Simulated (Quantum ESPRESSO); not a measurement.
**CaO: band edges, effective masses and transport**

Aim: where do the bands of CaO have their extrema, how heavy are electrons and holes, and what Seebeck coefficient follows?

Method: DFT PBEsol, scalar-relativistic, plane waves, GBRV ultrasoft pseudopotentials, in Quantum ESPRESSO 7.5.

## 1. The structure

Symmetry: Fm-3m, No. 225, cubic system. Conventional cell: a = 4.811 Å, b = 4.811 Å, c = 4.811 Å, α = 90.00°, β = 90.00°, γ = 90.00°. Nearest to Ca lie 6 O at 2.41 Å. Nearest to O lie 6 Ca at 2.41 Å. Farther neighbours and most contacts between anions are not listed.

Coordinates:

```cif
data_structure
_symmetry_space_group_name_H-M 'P 1'
_symmetry_Int_Tables_number 1
_cell_length_a 3.4019
_cell_length_b 3.4019
_cell_length_c 3.4019
_cell_angle_alpha 60.000
_cell_angle_beta 60.000
_cell_angle_gamma 60.000
_cell_volume 27.84
loop_
_atom_site_label
_atom_site_type_symbol
_atom_site_fract_x
_atom_site_fract_y
_atom_site_fract_z
_atom_site_occupancy
Ca1 Ca 0.00000 0.00000 0.00000 1
O2 O 0.50000 0.50000 0.50000 1
```

## 2. A first look on a coarse mesh

A cheap first run: it tells metal from semiconductor and sets the mesh and the occupations of what follows.

Contents of probe.in:

```
&CONTROL
  calculation = 'scf'
  prefix      = 'x'
  outdir      = './tmp'
  pseudo_dir  = './pseudo'
  tprnfor     = .true.
  tstress     = .true.
  verbosity   = 'high'
/
&SYSTEM
  ibrav       = 0
  nat         = 2
  ntyp        = 2
  ecutwfc     = 45.0
  ecutrho     = 270.0
  occupations = 'smearing'
  smearing    = 'gaussian'
  degauss     = 0.01
/
&ELECTRONS
  conv_thr         = 1.0d-07
  mixing_beta      = 0.7
  electron_maxstep = 100
/
ATOMIC_SPECIES
 Ca     40.0780  Ca.upf
 O      15.9990  O.upf
CELL_PARAMETERS angstrom
     0.000000000    2.405500000    2.405500000
     2.405500000    0.000000000    2.405500000
     2.405500000    2.405500000    0.000000000
ATOMIC_POSITIONS crystal
 Ca     0.000000000   0.000000000   0.000000000
 O      0.500000000   0.500000000   0.500000000
K_POINTS automatic
 6 6 6 0 0 0
```

Command:

```bash
> OMP_NUM_THREADS=1 mpirun -n 4 pw.x -nk 4 -in probe.in > probe.out
```

Output:

```text
Program PWSCF v.7.5

     This program is part of the open-source Quantum ESPRESSO suite
     for quantum simulation of materials; please cite
         "P. Giannozzi et al., J. Phys.:Condens. Matter 21 395502 (2009);
         "P. Giannozzi et al., J. Phys.:Condens. Matter 29 465901 (2017);
         "P. Giannozzi et al., J. Chem. Phys. 152 154105 (2020);
     in publications or presentations arising from this work. More details at

     Message from routine setup:
     using ibrav=0 with symmetry is DISCOURAGED, use correct ibrav instead

     G-vector sticks info
     --------------------
     sticks:   dense  smooth     PW     G-vecs:    dense   smooth      PW
     Sum         769     511    163                14163     7727    1363

     Using Slab Decomposition

     bravais-lattice index     =            0
     lattice parameter (alat)  =       6.4286  a.u.
     unit-cell volume          =     187.8636 (a.u.)^3
     number of atoms/cell      =            2
     number of atomic types    =            2
     number of electrons       =        16.00
     number of Kohn-Sham states=           12
     kinetic-energy cutoff     =      45.0000  Ry
     charge density cutoff     =     270.0000  Ry
     scf convergence threshold =      1.0E-07
     mixing beta               =       0.7000
     number of iterations used =            8  plain     mixing
     Exchange-correlation= SLA  PW   PSX  PSC
                           (   1   4  10   8   0   0   0)

     celldm(1)=   6.428642  celldm(2)=   0.000000  celldm(3)=   0.000000
     celldm(4)=   0.000000  celldm(5)=   0.000000  celldm(6)=   0.000000

     crystal axes: (cart. coord. in units of alat)
               a(1) = (   0.000000   0.707107   0.707107 )
               a(2) = (   0.707107   0.000000   0.707107 )
               a(3) = (   0.707107   0.707107   0.000000 )

     reciprocal axes: (cart. coord. in units 2 pi/alat)
               b(1) = ( -0.707107  0.707107  0.707107 )
               b(2) = (  0.707107 -0.707107  0.707107 )
               b(3) = (  0.707107  0.707107 -0.707107 )

     PseudoPot. # 1 for Ca read from file:
     ./pseudo/Ca.upf
     Pseudo is Ultrasoft + core correction, Zval = 10.0
     Using radial grid of  845 points,  6 beta functions with:
                l(1) =   0
                l(2) =   0
                l(3) =   1
                l(4) =   1
                l(5) =   2
                l(6) =   2
     Q(r) pseudized with  8 coefficients,  rinner =    1.500   1.500   1.500
                                                       1.500   1.500

     PseudoPot. # 2 for O  read from file:
     ./pseudo/O.upf
     Pseudo is Ultrasoft + core correction, Zval =  6.0
     Using radial grid of  737 points,  5 beta functions with:
                l(1) =   0
                l(2) =   0
                l(3) =   1
                l(4) =   1
                l(5) =   2
     Q(r) pseudized with  8 coefficients,  rinner =    0.900   0.900   0.900
                                                       0.900   0.900

     atomic species   valence    mass     pseudopotential
     Ca               10.00    40.07800     Ca( 1.00)
     O                 6.00    15.99900     O ( 1.00)

     48 Sym. Ops., with inversion, found

                                    s                        frac. trans.

      isym =  1     identity

 cryst.   s( 1) = (     1          0          0      )
                  (     0          1          0      )
                  (     0          0          1      )

 cart.    s( 1) = (  1.0000000 -0.0000000  0.0000000 )
                  ( -0.0000000  1.0000000  0.0000000 )
                  ( -0.0000000  0.0000000  1.0000000 )

      isym =  2     180 deg rotation - cart. axis [0,0,1]

 cryst.   s( 2) = (     0          1         -1      )
                  (     1          0         -1      )
                  (     0          0         -1      )

 cart.    s( 2) = ( -1.0000000  0.0000000  0.0000000 )
                  (  0.0000000 -1.0000000  0.0000000 )
                  (  0.0000000 -0.0000000  1.0000000 )

      isym =  3     180 deg rotation - cart. axis [0,1,0]

 cryst.   s( 3) = (     0         -1          1      )
                  (     0         -1          0      )
                  (     1         -1          0      )

 cart.    s( 3) = ( -1.0000000 -0.0000000 -0.0000000 )
                  (  0.0000000  1.0000000 -0.0000000 )
                  (  0.0000000  0.0000000 -1.0000000 )

      isym =  4     180 deg rotation - cart. axis [1,0,0]

 cryst.   s( 4) = (    -1          0          0      )
                  (    -1          0          1      )
                  (    -1          1          0      )

 cart.    s( 4) = (  1.0000000  0.0000000 -0.0000000 )
                  ( -0.0000000 -1.0000000 -0.0000000 )
                  ( -0.0000000 -0.0000000 -1.0000000 )

      isym =  5     180 deg rotation - cart. axis [1,1,0]

 cryst.   s( 5) = (    -1          0          1      )
[...]
cart.    s( 5) = ( -0.0000000  1.0000000 -0.0000000 )
[...]
isym =  6     180 deg rotation - cart. axis [1,-1,0]

 cryst.   s( 6) = (     0         -1          0      )
[...]
cart.    s( 6) = (  0.0000000 -1.0000000 -0.0000000 )
[...]
isym =  7      90 deg rotation - cart. axis [0,0,-1]

 cryst.   s( 7) = (     0          1          0      )
[...]
cart.    s( 7) = (  0.0000000  1.0000000  0.0000000 )
[...]
isym =  8      90 deg rotation - cart. axis [0,0,1]

 cryst.   s( 8) = (     1          0         -1      )
[...]
cart.    s( 8) = ( -0.0000000 -1.0000000  0.0000000 )
[...]
isym =  9     180 deg rotation - cart. axis [1,0,1]

 cryst.   s( 9) = (    -1          1          0      )
[...]
cart.    s( 9) = (  0.0000000  0.0000000  1.0000000 )
[...]
isym = 10     180 deg rotation - cart. axis [-1,0,1]

 cryst.   s(10) = (     0          0         -1      )
[...]
cart.    s(10) = ( -0.0000000  0.0000000 -1.0000000 )
[...]
isym = 11      90 deg rotation - cart. axis [0,1,0]

 cryst.   s(11) = (     0          0          1      )
[...]
cart.    s(11) = ( -0.0000000 -0.0000000  1.0000000 )
[...]
isym = 12      90 deg rotation - cart. axis [0,-1,0]

 cryst.   s(12) = (     1         -1          0      )
[...]
cart.    s(12) = (  0.0000000 -0.0000000 -1.0000000 )
[...]
14.6140  15.9123  15.9689  15.9689

     occupation numbers
     1.0000   1.0000   1.0000   1.0000   1.0000   1.0000   1.0000   1.0000
     0.0000   0.0000   0.0000   0.0000

          k = 0.2357 0.0000-0.0000 (   950 PWs)   bands (ev):

   -29.7731 -10.9883 -10.7093 -10.7093  -7.3997   6.3714   7.4060   7.4060
    12.9245  13.3122  14.7696  14.7696

     occupation numbers
     1.0000   1.0000   1.0000   1.0000   1.0000   1.0000   1.0000   1.0000
     0.0000   0.0000   0.0000   0.0000

          k = 0.3536 0.1179-0.1179 (   953 PWs)   bands (ev):

   -29.7298 -11.3491 -10.7520 -10.7482  -7.0713   5.7499   6.8692   7.0424
    12.8349  14.6708  15.6181  15.7363

     occupation numbers
     1.0000   1.0000   1.0000   1.0000   1.0000   1.0000   1.0000   1.0000
     0.0000   0.0000   0.0000   0.0000

          k =-0.2357-0.4714 0.4714 (   958 PWs)   bands (ev):

   -29.6948 -11.6206 -10.8157 -10.7506  -6.7984   5.3556   6.4193   6.5885
    13.8242  15.1343  16.2206  16.6189

     occupation numbers
     1.0000   1.0000   1.0000   1.0000   1.0000   1.0000   1.0000   1.0000
     0.0000   0.0000   0.0000   0.0000

          k =-0.1179-0.3536 0.3536 (   961 PWs)   bands (ev):

   -29.7034 -11.5767 -10.8490 -10.7065  -6.7976   5.3608   6.4641   6.6351
    14.1733  14.9274  15.5735  16.2234

     occupation numbers
     1.0000   1.0000   1.0000   1.0000   1.0000   1.0000   1.0000   1.0000
     0.0000   0.0000   0.0000   0.0000

          k = 0.0000-0.2357 0.2357 (   949 PWs)   bands (ev):

[...]
occupation numbers
[...]
k = 0.4714 0.0000-0.0000 (   962 PWs)   bands (ev):

[...]
occupation numbers
[...]
k =-0.1179-0.5893 0.5893 (   966 PWs)   bands (ev):

[...]
occupation numbers
[...]
k =-0.0000-0.4714 0.4714 (   955 PWs)   bands (ev):

[...]
occupation numbers
[...]
k =-0.7071 0.0000 0.0000 (   982 PWs)   bands (ev):

   -29.6712 -11.2662 -10.8834 -10.8834  -7.5501   6.2707   7.2148   7.2148
    11.1564  15.6408  16.5213  17.1822

     occupation numbers
     1.0000   1.0000   1.0000   1.0000   1.0000   1.0000   1.0000   1.0000
     0.0000   0.0000   0.0000   0.0000

          k =-0.2357-0.4714 0.7071 (   958 PWs)   bands (ev):

   -29.6956 -11.4047 -10.9134 -10.7870  -7.0299   5.7340   6.6196   6.8368
    12.9396  15.0870  16.0674  16.3068

     occupation numbers
     1.0000   1.0000   1.0000   1.0000   1.0000   1.0000   1.0000   1.0000
     0.0000   0.0000   0.0000   0.0000

          k =-0.1179-0.3536 0.5893 (   952 PWs)   bands (ev):

   -29.6783 -11.4013 -10.9868 -10.8481  -7.0078   5.8498   6.4882   6.5808
    14.0753  14.0900  16.2795  16.7268

     occupation numbers
     1.0000   1.0000   1.0000   1.0000   1.0000   1.0000   1.0000   1.0000
     0.0000   0.0000   0.0000   0.0000

          k =-0.7071 0.2357 0.0000 (   956 PWs)   bands (ev):

   -29.6705 -11.1722 -11.0386 -10.9809  -7.2518   6.3624   6.5137   6.7712
    12.5569  15.2309  15.9471  17.3297

     occupation numbers
     1.0000   1.0000   1.0000   1.0000   1.0000   1.0000   1.0000   1.0000
     0.0000   0.0000   0.0000   0.0000

     the Fermi energy is     9.3418 ev

!    total energy              =    -107.37289197 Ry
     estimated scf accuracy    <       0.00000004 Ry
     smearing contrib. (-TS)   =      -0.00000000 Ry
     internal energy E=F+TS    =    -107.37289197 Ry

     The total energy is F=E-TS. E is the sum of the following terms:
     one-electron contribution =     -26.06780602 Ry
     hartree contribution      =      20.80048393 Ry
     xc contribution           =     -19.13670012 Ry
     ewald contribution        =     -82.96886976 Ry

     convergence has been achieved in   7 iterations

     Forces acting on atoms (cartesian axes, Ry/au):

     atom    1 type  1   force =     0.00000000    0.00000000    0.00000000
     atom    2 type  2   force =     0.00000000    0.00000000    0.00000000
     The non-local contrib.  to forces
     atom    1 type  1   force =    -0.00000000   -0.00000000    0.00000000
     atom    2 type  2   force =     0.00000000   -0.00000000    0.00000000
     The ionic contribution  to forces
     atom    1 type  1   force =    -0.00000000   -0.00000000   -0.00000000
     atom    2 type  2   force =    -0.00000000    0.00000000   -0.00000000
     The local contribution  to forces
     atom    1 type  1   force =     0.00000000    0.00000000   -0.00000000
     atom    2 type  2   force =     0.00000000    0.00000000    0.00000000
     The core correction contribution to forces
     atom    1 type  1   force =    -0.00000000    0.00000000    0.00000000
     atom    2 type  2   force =     0.00000000   -0.00000000    0.00000000
     The Hubbard contrib.    to forces
     atom    1 type  1   force =     0.00000000    0.00000000    0.00000000
     atom    2 type  2   force =     0.00000000    0.00000000    0.00000000
     The SCF correction term to forces
     atom    1 type  1   force =    -0.00000000    0.00000000    0.00000000
     atom    2 type  2   force =     0.00000000    0.00000000   -0.00000000

     Total force =     0.000000     Total SCF correction =     0.000000

     Computing stress (Cartesian axis) and pressure

          total   stress  (Ry/bohr**3)                   (kbar)     P=      -29.41
  -0.00019991   0.00000000   0.00000000          -29.41        0.00        0.00
   0.00000000  -0.00019991   0.00000000            0.00      -29.41        0.00
   0.00000000   0.00000000  -0.00019991            0.00        0.00      -29.41

     kinetic stress (kbar)  18573.55      0.00      0.00
                                0.00  18573.55     -0.00
                                0.00     -0.00  18573.55

     local   stress (kbar)  -2141.79      0.00      0.00
                                0.00  -2141.79     -0.00
                                0.00     -0.00  -2141.79

     nonloc. stress (kbar)   4378.69      0.00      0.00
                                0.00   4378.69      0.00
                                0.00      0.00   4378.69

     hartree stress (kbar)   5429.22      0.00      0.00
                                0.00   5429.22      0.00
                                0.00      0.00   5429.22

     exc-cor stress (kbar)  -3073.57     -0.00      0.00
                               -0.00  -3073.57      0.00
                                0.00      0.00  -3073.57

     corecor stress (kbar)  -1539.47     -0.00     -0.00
                               -0.00  -1539.47     -0.00
                               -0.00     -0.00  -1539.47

     ewald   stress (kbar) -21656.03     -0.00      0.00
                               -0.00 -21656.03      0.00
                                0.00      0.00 -21656.03

     hubbard stress (kbar)      0.00      0.00      0.00
                                0.00      0.00      0.00
                                0.00      0.00      0.00

     DFT-D   stress (kbar)      0.00      0.00      0.00
[...]
XDM     stress (kbar)      0.00      0.00      0.00
[...]
dft-nl  stress (kbar)      0.00      0.00      0.00
                                0.00      0.00      0.00
                                0.00      0.00      0.00

     TS-vdW  stress (kbar)      0.00      0.00      0.00
                                0.00      0.00      0.00
                                0.00      0.00      0.00

     MDB     stress (kbar)      0.00      0.00      0.00
                                0.00      0.00      0.00
                                0.00      0.00      0.00

     3D-RISM stress (kbar)      0.00      0.00      0.00
                                0.00      0.00      0.00
                                0.00      0.00      0.00

     Writing all to output data dir ./tmp/x.save/ :
     XML data file, charge density, pseudopotentials, collected wavefunctions

   JOB DONE.
```

Elapsed: 1.8 s, on 4 MPI ranks of Arm Neoverse V2, shared host; peak memory 0.08 GiB.

A gap read on the k-mesh alone can miss the band edges.

Numbers from this step:

```
free energy                  : -1460.8826 eV
energy per atom              : -730.4413 eV
volume per atom              : 13.92 Å³
pressure                     : -2.941 GPa
gap on the ground-state mesh : 3.563 eV
```

The cell starts stretched (-2.9 GPa), and the mesh shows a gap of 3.56 eV.

(Part 1 of 6 ends here.)

[Launcher and loader lines and one remark on files are left out of these logs.]

[Logs are printed without paths, hosts, clocks, repeated set-up lines and the standing remarks that a program may print on its own settings, such as how far it seeks lower states.]

[Hosts, paths, dates, database ids (printed as entryN), source tags and the programs' standing remarks are cut or masked in the printed files.]
